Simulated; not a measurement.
# Phonon-limited resistivity of Pt-Pd-Pt stack of (100) layers, part 3 of 4

The plan: relax Pt-Pd-Pt stack of (100) layers, check its phonons, and, if the lattice is stable, compute its Eliashberg function and ρ(T).

DFT PBE, scalar-relativistic, plane waves, PAW; PAW set soft_1.

So far. Step 4 (Lattice stability: q 2×2×1, k 6×6×1): Among the solved wavevectors the lowest mode, translations apart, is -32.1 cm⁻¹, imaginary. Step 5 (Phonons: q 3×3×1, k 9×9×1): Among the solved wavevectors the lowest mode, translations apart, is 37.8 cm⁻¹, so these are real on this k mesh. This mesh lacks the wavevector at which the coarser one was unstable.

### 6. Electron–phonon run: q 3×3×1, k 9×9×1, scattering 12×12×1

Phonons, couplings and the Boltzmann equation in one run.

Contents of input.yaml:

```yaml
crystal:
  lattice:
    - [2.6717298678, 0.0, 0.0]
    - [0.0, 2.6717298678, 0.0]
    - [0.0, 0.0, 31.5799999848]
  atoms:
    - { symbol: Pt, position: [0.0, 0.0, 0.1704207732] }
    - { symbol: Pd, position: [0.5, 0.5, 0.2357504751] }
    - { symbol: Pt, position: [0.0, 0.0, 0.301080177] }
  periodic: [true, true, false]
kpoints:
  mp_grid: { grid: [9, 9, 1] }
hamiltonian:
  xc: pbe
  pseudopotentials: { kind: paw, paw: { folder: soft_1 } }
scf:
  occupations: { method: methfessel_paxton, width: 0.2 }
output:
  eigenvalues: true
phonons:
  method: dfpt
  qmesh: [3, 3, 1]
  temperatures: { t_max: 1000, t_step: 50 }
  qpath:
    path: [[0.0, 0.0, 0.0], [0.0, 0.5, 0.0], [0.5, 0.5, 0.0], [0.0, 0.0, 0.0]]
    npoints: 10
  electrical_resistivity:
    mesh: [12, 12, 1]
    temperatures: [20.0, 50.0, 77.0, 100.0, 150.0, 200.0, 300.0, 400.0, 600.0, 800.0]
  superconductivity: { mesh: [12, 12, 1] }
```

Launch:

```sh
dft run input.yaml --threads 4 --pin off --max-ram 12288MiB --backend cpu --events-out ev --progress --plain --runs-dir out
```

Numbers of over 12 decimals in the logs are rounded to 6 here.

What it wrote:

```text
[...]
Crystal: 3 atoms, lattice volume = 225.422 Å³
Basis set: ecut = 420 eV, 4421 PW (Γ), exchange–correlation on 36×36×432 points (8 copies of the dense FFT grid, shifted against one another)
Bands: 33, of which v1, the nominal top of the filled ones, is band 27 counted from 1 (26 counted from 0)
Symmetry: 16 space group operations
k-points: 15 of 81 (irreducible under 8 space group operations)
[...]
SCF iter   1: F=—  HF=-32024.585166 eV  |F-HF|=—  |Δ(HF+E_count)|=         —  Δρ=9.69e-2  dr2=4.98e1  ethr=3.10e-3  ⟨swp⟩=13.7  Hψ=3562  notcnv=0
[...]
SCF iter  13: F=-32020.771935 eV  HF=-32020.771935 eV  |F-HF|=1.09e-10  |Δ(HF+E_count)|=  9.64e-10  S|Δr|=    0.00e0  Δρ=4.33e-8  dr2=3.71e-12  ethr=1.00e-12  ⟨swp⟩=22.5  Hψ=4548  notcnv=0
SCF 1 converged in 13 iterations: F = -32020.771935 eV  dr2 = 3.71e-12
[...]
k-points: 15 of 81
SCF iter   1: F=—  HF=-32024.585166 eV  |F-HF|=—  |Δ(HF+E_count)|=         —  Δρ=9.69e-2  dr2=4.98e1  ethr=3.10e-3  ⟨swp⟩=13.7  Hψ=3562  notcnv=0
[...]
SCF iter  13: F=-32020.771935 eV  HF=-32020.771935 eV  |F-HF|=8.73e-11  |Δ(HF+E_count)|=  9.64e-10  S|Δr|=    0.00e0  Δρ=4.32e-8  dr2=3.64e-12  ethr=1.00e-12  ⟨swp⟩=4.9  Hψ=1590  notcnv=0
SCF 2 converged in 13 iterations: F = -32020.771935 eV  dr2 = 3.64e-12
[...]
SCF converged after 13 iterations
[...]
Free energy (F): -32020.771935 eV
[...]
Internal energy: -32020.772222 eV  (E = F + TS)
E sigma→0 (E₀):  -32020.772007 eV
Entropy (-TS):   0.000287 eV (0.096 meV/atom)
Fermi energy:    -5.723545 eV
[...]
--- Band table (eV; the first three rows and the last of 15) ---
  k-point 0: bands = [... 23 lower, -6.4899, -6.4317, -5.8996, -5.5213, -5.5213, -5.4486, -5.3164, -4.0045, ... 2 higher]
  k-point 1: bands = [... 23 lower, -6.8611, -6.3326, -6.2055, -5.8298, -5.5673, -5.3921, -5.0550, -2.9279, ... 2 higher]
  k-point 2: bands = [... 23 lower, -7.1757, -6.6205, -6.3603, -6.2942, -5.8414, -5.4882, -3.9654, -1.2991, ... 2 higher]
  k-point 14: bands = [... 23 lower, -5.8677, -5.5165, -4.5022, -4.3559, -1.8721, -0.2275, 0.3193, 2.3350, ... 2 higher]
[...]
ASR residual: 1.199e-4 → 0.000e0 eV/Å²; symmetrization residual: 2.838e-7 eV/Å²
[...]
ASR residual per site (eV/Å²): 2.95e-5 1.20e-4 2.95e-5
  Γ frequencies (cm⁻¹): 0.00 0.00 0.00 44.20 44.20 92.72 121.20 121.20 191.12
--- Phonons (arbitrary-q DFPT): 3 irreducible q on the 3×3×1 mesh ---
[...]
interpolated dispersion: 31 rows × 9 modes
[...]
--- Electrical resistivity: potentials and phonons of a 3×3×1 supercell ---
  scattering by harmonic phonons alone, with no dipole-dipole term; scattering by other electrons, impurities, surfaces and spin disorder is left out, and so is spin–orbit coupling
  the resistivity is that of a variational response, whose dependence on the energy is improved iteratively
  tensors lie in the sheet's plane, the Hall coefficient along its normal; that, the resistivity and the plasma energy are of the whole cell, vacuum included; the cell is 31.580 Å high
  at the Fermi level of each mesh (of a tensor half of its trace):
           mesh   spin    states/(eV spin)  plasma energy (eV)         λ      λ_tr    ħω_log (meV)
        12×12×1                     2.8450              3.5655    0.4949    0.7123           8.170
          6×6×1                     2.9966              3.5892    0.6547    0.9807           8.514
          3×3×1                     3.8707              4.5298    0.8067    1.5302           8.942
  resistivity on the deck's mesh, µΩ·cm:
     T (K)       trace/2  mesh converged            xx            yy            zz    lowest order   relaxation time
     20.00     4.7389e-1              no     4.7389e-1     4.7389e-1      0.0000e0       8.3963e-1         5.9632e-1
     50.00      5.4007e0              no      5.4007e0      5.4007e0      0.0000e0        7.0804e0          5.8443e0
     77.00      1.1306e1              no      1.1306e1      1.1306e1      0.0000e0        1.4135e1          1.2089e1
    100.00      1.6357e1              no      1.6357e1      1.6357e1      0.0000e0        2.0187e1          1.7438e1
    150.00      2.6985e1              no      2.6985e1      2.6985e1      0.0000e0        3.3047e1          2.8707e1
    200.00      3.7274e1              no      3.7274e1      3.7274e1      0.0000e0        4.5584e1          3.9639e1
    300.00      5.7427e1              no      5.7427e1      5.7427e1      0.0000e0        7.0181e1          6.1095e1
    400.00      7.7278e1              no      7.7278e1      7.7278e1      0.0000e0        9.4386e1          8.2283e1
    600.00      1.1507e2              no      1.1507e2      1.1507e2      0.0000e0        1.4082e2          1.2291e2
    800.00      1.4797e2              no      1.4797e2      1.4797e2      0.0000e0        1.8318e2          1.5867e2
  sheet resistance at 20 K: 1.501 Ω
  mean free path at 20 K (of a tensor half of its trace): 653 nm by what each carries, 379 by the Fermi surface alone
  Hall coefficient in a weak field at 20 K (along the normal): 9.200e-11 m³/C (how far it moves between the two finest meshes is not known); by each state's relaxation time: 1.186e-10 m³/C; by a constant relaxation time: -3.385e-10 m³/C
  sheet resistance at 50 K: 17.10 Ω
[...]
sheet resistance at 77 K: 35.80 Ω
[...]
sheet resistance at 100 K: 51.80 Ω
[...]
sheet resistance at 150 K: 85.45 Ω
[...]
sheet resistance at 200 K: 118.0 Ω
[...]
sheet resistance at 300 K: 181.8 Ω
[...]
sheet resistance at 400 K: 244.7 Ω
[...]
sheet resistance at 600 K: 364.4 Ω
[...]
sheet resistance at 800 K: 468.5 Ω
[...]
the resistivity times a path that all electrons share, by the Fermi surface of the deck's mesh alone (half of the trace): 1.798e-15 Ω·m²
  not converged in the mesh (λ; λ_tr; the resistivity at 20 K by 51.24 %; the resistivity at 50 K by 35.59 %; the resistivity at 77 K by 36.73 %; the resistivity at 100 K by 37.41 %; the resistivity at 150 K by 38.02 %; the resistivity at 200 K by 38.00 %; the resistivity at 300 K by 36.77 %; the resistivity at 400 K by 34.78 %; the resistivity at 600 K by 30.54 %; the resistivity at 800 K by 29.50 %): between neighb [...]
  vibrations of 9 cells: unjudged by the run; compare a larger repeat
  the changes of the potential over all sites missed a rigid shift's by 0.41 % (the site terms' by 0.01 %)
--- Superconductivity: potentials and phonons of a 3×3×1 supercell ---
           mesh         λ    ħω_log (meV)  μ* declared at (meV)
        12×12×1    0.4949           8.170               11.147
          6×6×1    0.6547           8.514               11.279
          3×3×1    0.8067           8.942               11.121
  λ by the species' shares of the modes' patterns: Pt 0.4188, Pd 0.0761
  with the Fermi level up to 29.8 meV (the hardest mode) off, states and modes as they are: density of states 2.6314 to 3.3075 /eV of one spin and cell, λ 0.4640 to 0.5487
  transition temperature on the deck's mesh (K), isotropic and anisotropic, restricted to the Fermi surface (FSR) and over the full bandwidth (FBW), and the last with the density of states resolved in a narrower window:
        μ*   McMillan   Allen–Dynes      iso. FSR      iso. FBW    aniso. FSR    aniso. FBW  narrow window
      0.08      1.473         1.511         1.342         1.340         1.966         1.954          1.955
      0.10      1.107         1.133         0.967         0.966         1.545         1.535          1.536
      0.12      0.796         0.813         0.668         0.668         1.190         1.182          1.184
      0.13      0.661         0.675         0.545         0.545         1.036         1.030          1.031
      0.14      0.541         0.552         0.438         0.439         0.897         0.892          0.893
      0.16      0.343         0.349         0.270         0.271         0.661         0.658          0.660
      0.20      0.102         0.103    none_found    none_found         0.333         0.333          0.335
  none_found: no transition down to 0.1 K
  isotope coefficients −∂ln Tc/∂ln M under μ* = 0.13, the force constants as they are, of the isotropic transitions restricted to the Fermi surface and over the full bandwidth: Pt 0.315 and 0.315, Pd 0.007 and 0.007
  gaps at the Fermi level over the full bandwidth under μ* = 0.1, 0.384 K: 0.020 to 0.392 meV
[...]
not converged in the mesh (λ, the transition temperature): between neighbouring meshes, the two finest first, λ moves by 32.27 % and 23.22 % and the anisotropic transition temperature over the full bandwidth at μ* = 0.13 by 187.96 % and 84.88 %; converged means that the two finest part by at most 2.00 % and 5.00 %
  vibrations of 9 cells: unjudged by the run; compare a larger repeat
[...]
```

It took 5.8 min on 4 threads of Arm Neoverse V1, shared host; peak memory 2.9 GiB; 22 min of CPU time.

This step gave:

```
cell height                          : 31.58 Å
sheet resistance 300K                : 181.8 Ω/square, mean in the plane
resistivity at 300 K                 : 57.43 μΩ cm, mean of the axes, of the whole cell with its vacuum
coupling constant λ                  : 0.4949
density of states at the Fermi level : 2.845 states/eV a spin and cell
log mean phonon energy ħω_log        : 8.17 meV
transport coupling constant λ_tr     : 0.7123, 0.7123, 0 (xx, yy, zz)
Drude plasma energy                  : 3.565, 3.565, 0 eV (xx, yy, zz), of the whole cell with its vacuum
second-moment phonon energy ħω₂      : 11.15 meV
```

The Eliashberg function α²F has structure finer than the step of the table below, so its rows give means over 1 meV, whole bins alone (the curve runs from 0.117 to 29.7 meV). Peaks (meV: height): α²F 7.8: 0.518, 9.2: 0.282, 10.6: 0.230, 13.2: 0.186, 22.5: 0.156; α²F tr 7.8: 0.653, 9.2: 0.434, 10.4: 0.383, 13.2: 0.401, 22.5: 0.312.

Eliashberg function α²F against phonon energy; means over each step:

| phonon energy (meV) | α²F | α²F tr |
| --- | --- | --- |
| 1 | 0.00645 | 0.00655 |
| 2 | 0.0112 | 0.0111 |
| 3 | 0.0153 | 0.0138 |
| 4 | 0.0232 | 0.0196 |
| 5 | 0.0396 | 0.0362 |
| 6 | 0.0800 | 0.0808 |
| 7 | 0.263 | 0.313 |
| 8 | 0.365 | 0.484 |
| 9 | 0.210 | 0.303 |
| 10 | 0.172 | 0.305 |
| 11 | 0.115 | 0.176 |
| 12 | 0.0681 | 0.118 |
| 13 | 0.140 | 0.299 |
| 14 | 0.134 | 0.285 |
| 15 | 0.126 | 0.242 |
| 16 | 0.129 | 0.192 |
| 17 | 0.108 | 0.178 |
| 18 | 0.0248 | 0.0439 |
| 19 | 0.0475 | 0.0676 |
| 20 | 0.0490 | 0.0833 |
| 21 | 0.0437 | 0.0983 |
| 22 | 0.0519 | 0.114 |
| 23 | 0.0723 | 0.135 |
| 24 | 0.0259 | 0.0421 |
| 25 | 0.0209 | 0.0382 |
| 26 | 0.0244 | 0.0440 |
| 27 | 0.0246 | 0.0455 |
| 28 | 0.0312 | 0.0640 |
| 29 | 0.0206 | 0.0359 |

The self-energy step met imaginary modes, so this run fell back to plain Fourier phonons and is not comparable with runs that kept it. Some states were left unconverged by the eigensolver. By its own test the run is not converged in the mesh. λ = 0.495 and 182 Ω per square at 300 K. The run's own test puts 37 % between its two finest meshes on the component of the resistivity at 300 K that moves most, so it is not converged. By the run's own test λ moves by 32 % between its two finest scattering meshes. A coarser mesh gave an imaginary mode at a wavevector that this mesh lacks.

### 7. Electron–phonon run: scattering mesh 20×20×1

The next rung changes the scattering mesh, which samples the Fermi surface.

input.yaml, as its differences from that of step 6:

```diff
@@ -27,4 +27,4 @@
   electrical_resistivity:
-    mesh: [12, 12, 1]
+    mesh: [20, 20, 1]
     temperatures: [20.0, 50.0, 77.0, 100.0, 150.0, 200.0, 300.0, 400.0, 600.0, 800.0]
-  superconductivity: { mesh: [12, 12, 1] }
+  superconductivity: { mesh: [20, 20, 1] }
```

What it wrote:

```text
[...]
Crystal: 3 atoms, lattice volume = 225.422 Å³
Basis set: ecut = 420 eV, 4421 PW (Γ), exchange–correlation on 36×36×432 points (8 copies of the dense FFT grid, shifted against one another)
Bands: 33, of which v1, the nominal top of the filled ones, is band 27 counted from 1 (26 counted from 0)
Symmetry: 16 space group operations
k-points: 15 of 81 (irreducible under 8 space group operations)
[...]
0.13      1.517         1.558         1.331         1.340         2.004         1.997          1.995
      0.14      1.326         1.361         1.143         1.151         1.794         1.787          1.785
      0.16      0.984         1.008         0.822         0.828         1.419         1.414          1.411
      0.20      0.466         0.476         0.372         0.377         0.840         0.839          0.837
[...]
vibrations of 9 cells: unjudged by the run; compare a larger repeat
[...]
[key lines of the parts left out:]
SCF converged after 13 iterations
Free energy (F): -32020.771935 eV
Fermi energy:    -5.723545 eV
```

The job ended after 5.9 min (4 threads; peak memory 2.9 GiB; 23 min of CPU time).

This step gave:

```yaml
sheet_resistance_300k: 177.7 Ω/square, mean in the plane
resistivity_at_300_k: 56.12 μΩ cm, mean of the axes, of the whole cell with its vacuum
coupling_constant_lambda: 0.5964
density_of_states_at_the_fermi_level: 3.056 states/eV a spin and cell
log_mean_phonon_energy_omega_log: 8.299 meV
transport_coupling_constant_lambda_tr: 0.8165, 0.8165, 0 (xx, yy, zz)
drude_plasma_energy: 3.764, 3.764, 0 eV (xx, yy, zz), of the whole cell with its vacuum
second_moment_phonon_energy_omega: 10.99 meV
```

Of the whole cell with its vacuum, so only the sheet resistance is a property of the layer; the means are those of the plane. Resistivity, by row:

| T (K) | ρ_xx (μΩ cm) | ρ_yy | ρ_zz | ρ by Ziman's lowest order, mean | ρ by relaxation times, mean | within 2 % of the coarser mesh |
| --- | --- | --- | --- | --- | --- | --- |
| 20 | 0.4704 | 0.4704 | - | 0.7732 | 0.5439 | no |
| 50 | 5.633 | 5.633 | - | 7.205 | 6.027 | no |
| 77 | 11.69 | 11.69 | - | 14.34 | 12.47 | no |
| 100 | 16.79 | 16.79 | - | 20.38 | 17.91 | no |
| 150 | 27.32 | 27.32 | - | 32.94 | 29.14 | no |
| 200 | 37.26 | 37.26 | - | 44.9 | 39.76 | no |
| 300 | 56.12 | 56.12 | - | 67.76 | 59.94 | no |
| 400 | 74.15 | 74.15 | - | 89.85 | 79.25 | no |
| 600 | 108 | 108 | - | 132 | 115.5 | no |
| 800 | 138 | 138 | - | 171.3 | 147.7 | no |

The self-energy step met imaginary modes, so this run fell back to plain Fourier phonons and is not comparable with runs that kept it. Some states were left unconverged by the eigensolver. By its own test the run is not converged in the mesh. λ = 0.596 and 178 Ω per square at 300 K, against 0.495 and 182 in the run with q 3×3×1, k 9×9×1, scattering 12×12×1 (+20.5 % and -2.3 %). The run's own test puts 9 % between its two finest meshes on the component of the resistivity at 300 K that moves most, more than that change. A coarser mesh gave an imaginary mode at a wavevector that this mesh lacks.

[end of part 3 of 4]

[Logs are printed without paths, hosts, clocks, repeated set-up lines and the standing remarks that a program may print on its own settings, such as how far it seeks lower states.]

[Hosts, paths, dates, database ids (printed as entryN), source tags and the programs' standing remarks are cut or masked in the printed files.]
